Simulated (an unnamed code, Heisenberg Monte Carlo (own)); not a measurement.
# 1 ML Co on Ir(111), hcp site, 2 substrate layers: checking a spin model with pencil and paper

The couplings of 1 ML Co on Ir(111), hcp site, 2 substrate layers come from one DFT run. What ordering temperature do they give in mean field, and can the program's values be reproduced by hand?

Calculated with the unnamed code; PBEsol; plane-wave spin-polarised DFT, collinear, PAW, exchange couplings from one run's states; PAW set soft_1.

In doubt: couplings from runs with rigid moments are approximate, which bears on exchange couplings and what follows from them.

## Step 1: The starting structure

The cell holds 3 atoms: 2 Ir and 1 Co. Its edges and angles: a = 2.709 Å, b = 2.709 Å, c = 18.295 Å, α = 90.0°, β = 90.0°, γ = 120.0°. pseudomorphic film on a typed substrate lattice, hard-sphere layer spacings, unrelaxed, 14 A of vacuum. Vacuum lies along c.

## Step 2: Given

input.yaml reads:

```yaml
crystal:
  lattice:
    - [2.709068, 0.0, 0.0]
    - [-1.354534, 2.346121, 0.0]
    - [0.0, 0.0, 18.29455]
  atoms:
    - { symbol: Ir, position: [0.0, 0.0, 0.382628] }
    - { symbol: Ir, position: [0.666667, 0.333333, 0.503535] }
    - { symbol: Co, position: [0.0, 0.0, 0.617372], spin: 1.9 }
magnetization:
  spin_polarized: true
kpoints:
  mp_grid: { grid: [16, 16, 1] }
  band_path:
    path:
      - [0.0, 0.0, 0.0]
      - [0.5000000566, -7.55e-08, 0.0]
      - [0.3333333711, 0.3333332201, 0.0]
      - [0.0, 0.0, 0.0]
    npoints: 11
hamiltonian:
  xc: pbesol
  pseudopotentials: { kind: paw, paw: { folder: soft_1 }, xc_functional: pbe }
scf:
  occupations: { method: fermi_dirac, width: 0.05 }
  lower_state_search: "off"
output:
  write_bands: true
  eigenstates:
    nscf_kmesh: { grid: [24, 24, 1] }
    top_band: c52
    exchange_couplings: { magnetic: [{ species: Co }], moments: rigid }
checkpoint:
  read: ground.run
```

Started as:

```sh
> dft run input.yaml --threads 4 --pin off --max-ram 8192MiB --backend cpu --events-out ev --progress --plain --runs-dir out
```

Numbers of over 12 decimals in the logs are rounded to 6 here.

What it wrote:

```text
[...]
k-point 0 ↑: bands = [... 22 lower, 2.0501, 2.6446, 2.6446, 3.3977, 3.7731, 3.7731, 4.8747, 4.9511, ... 2 higher]
  k-point 1 ↑: bands = [... 22 lower, 2.0987, 2.5772, 2.6296, 3.1694, 3.7407, 3.8599, 4.3811, 4.9597, ... 2 higher]
  k-point 2 ↑: bands = [... 22 lower, 2.2694, 2.3804, 2.6117, 2.8004, 3.6619, 3.6727, 4.7532, 4.9743, ... 2 higher]
  k-point 29 ↓: bands = [... 22 lower, 3.6495, 4.5304, 4.7280, 4.9796, 5.3174, 9.0285, 10.1286, 10.5938, ... 2 higher]
[key lines of the parts left out:]
SCF converged after 3 iterations
Magnetization: 2.1541 μB (26.5770 up, 24.4230 down)
Free energy (F): -28691.489539 eV
Fermi energy:    4.502142 eV
```

Wall time 57 s (4 threads of Arm Neoverse V1, shared host); peak memory 0.83 GiB.

This run about the ferromagnetic state, at rigid moments, gave the couplings below. The convention is E = −Σ J_ij e_i·e_j over ordered pairs of unit vectors, so every pair counts twice and J > 0 favours parallel moments. The Co atoms that carry the moments see the same couplings, so one of them stands for all; s is +1 for neighbours whose moment is parallel in this state and −1 for opposed ones.

| distance (Å) | neighbours z | s | J (meV) |
| --- | --- | --- | --- |
| 2.71 | 6 | +1 | 18.7 |
| 4.69 | 6 | +1 | 1.52 |

Shells beyond 4.69 Å are left out: from this cut on the running sum stays, over the next shells, within 2.5 % of the sum out to 7.2 Å, so closeness to the program's value is partly built in; the exercise shows the formula.

## Step 3: Mean-field temperature

Replace the neighbours of one spin by their thermal mean, ⟨e_j⟩ = s_j m ẑ. Since each pair enters the energy twice, the spin feels E = −h e_z with h = 2 J₀ m and J₀ = Σ z s J. A classical unit vector in this field has m = L(h/k_BT), and the Langevin function starts as L(x) ≈ x/3. A solution with m ≠ 0 first appears where 2 J₀/(3 k_BT) = 1.

| distance (Å) | z × s × J | term (meV) | running J₀ (meV) | 2 J₀/3k_B (K) |
| --- | --- | --- | --- | --- |
| 2.71 | 6 × (+1) × (18.7) | 112 | 112 | 868 |
| 4.69 | 6 × (+1) × (1.52) | 9.12 | 121 | 939 |

With k_B = 0.08617 meV/K: T = 2 × 121.3 / (3 × 0.08617) = 939 K. The program, summing all shells, gives 944 K.

## Step 4: Spin waves

A small precession e_i ∝ exp(iq·R_i) about the ferromagnet obeys ħω(q) = (2g/μ)[J(0) − J(q)], without damping, with g = 2, μ = 1.941 the moment in Bohr magnetons that a rotation carries, and J(q) = Σ J cos(q·R). At the point K, q = (0.333, 0.333, 0.000) in fractions of the reciprocal vectors:

| distance (Å) | z | Σ cos(q·R) | (z − Σ cos) × J (meV) |
| --- | --- | --- | --- |
| 2.71 | 6 | -3.00 | 168 |
| 4.69 | 6 | 6.00 | 1.2e-6 |

The sum is 168 meV, so ħω = 4 × 168.3 / 1.941 = 347 meV. The program's branch has 357 meV there.

## Step 5: Energies of other orders

The energy of a collinear order is −Σ z s J a spin, with the signs s of that order. Summed by program over every pair out to 7.2 Å, against the free energies of self-consistent runs at a smearing of 0.05 eV (meV a magnetic atom, above «ferro +»; q in fractions of the reciprocal vectors of the smallest cell):

| typed order | from the couplings | self-consistent | largest moment (μB) |
| --- | --- | --- | --- |
| antiferro q=(0,1/2,0) +− | 165 | 188 | 1.71 |

## Step 6: Summary of results

```json
{
  "J₀ from the table": "121 meV",
  "mean-field temperature by hand": "939 K",
  "mean-field temperature of the program": "944 K",
  "magnon at K, by hand and by the program": "347 and 357 meV"
}
```

The table gives J₀ = 121 meV and a mean-field temperature of 939 K, 0.54 % from the program's value. Summed by distance, the neighbours at 2.71 Å support the order most, with 112 meV. The couplings miss the energies of the other orders by up to 12 %; leaving out the last 1 Å of pairs moves the sums by up to 3.38 meV.

To bear in mind: Isotropic couplings in fewer than three dimensions give no order above 0 K, so the mean-field number is a scale of the couplings and no transition. Couplings at another state differ pair by pair by 29 % of their summed size (both at rigid moments), so a Heisenberg model is only rough here. This exercise is set only for crystals whose listed pairs give the program's mean-field value within 4 %, so that agreement is no test of the method. Temperatures are for classical spins of fixed length. Couplings at rigid moments can miss size and sign. The program's own search for lower states was off in the run that this rests on.

[Logs and program files are shortened in this print: banners, set-up blocks, solver, clock and traceback lines can be left out without a mark of their own.]

[Logs are printed without paths, hosts, clocks, repeated set-up lines and the standing remarks that a program may print on its own settings, such as how far it seeks lower states.]

[Hosts, paths, dates, database ids (printed as entryN), source tags and the programs' standing remarks are cut or masked in the printed files.]

[Where a cell is said to come from a database of computed structures, the database is the Materials Project.]
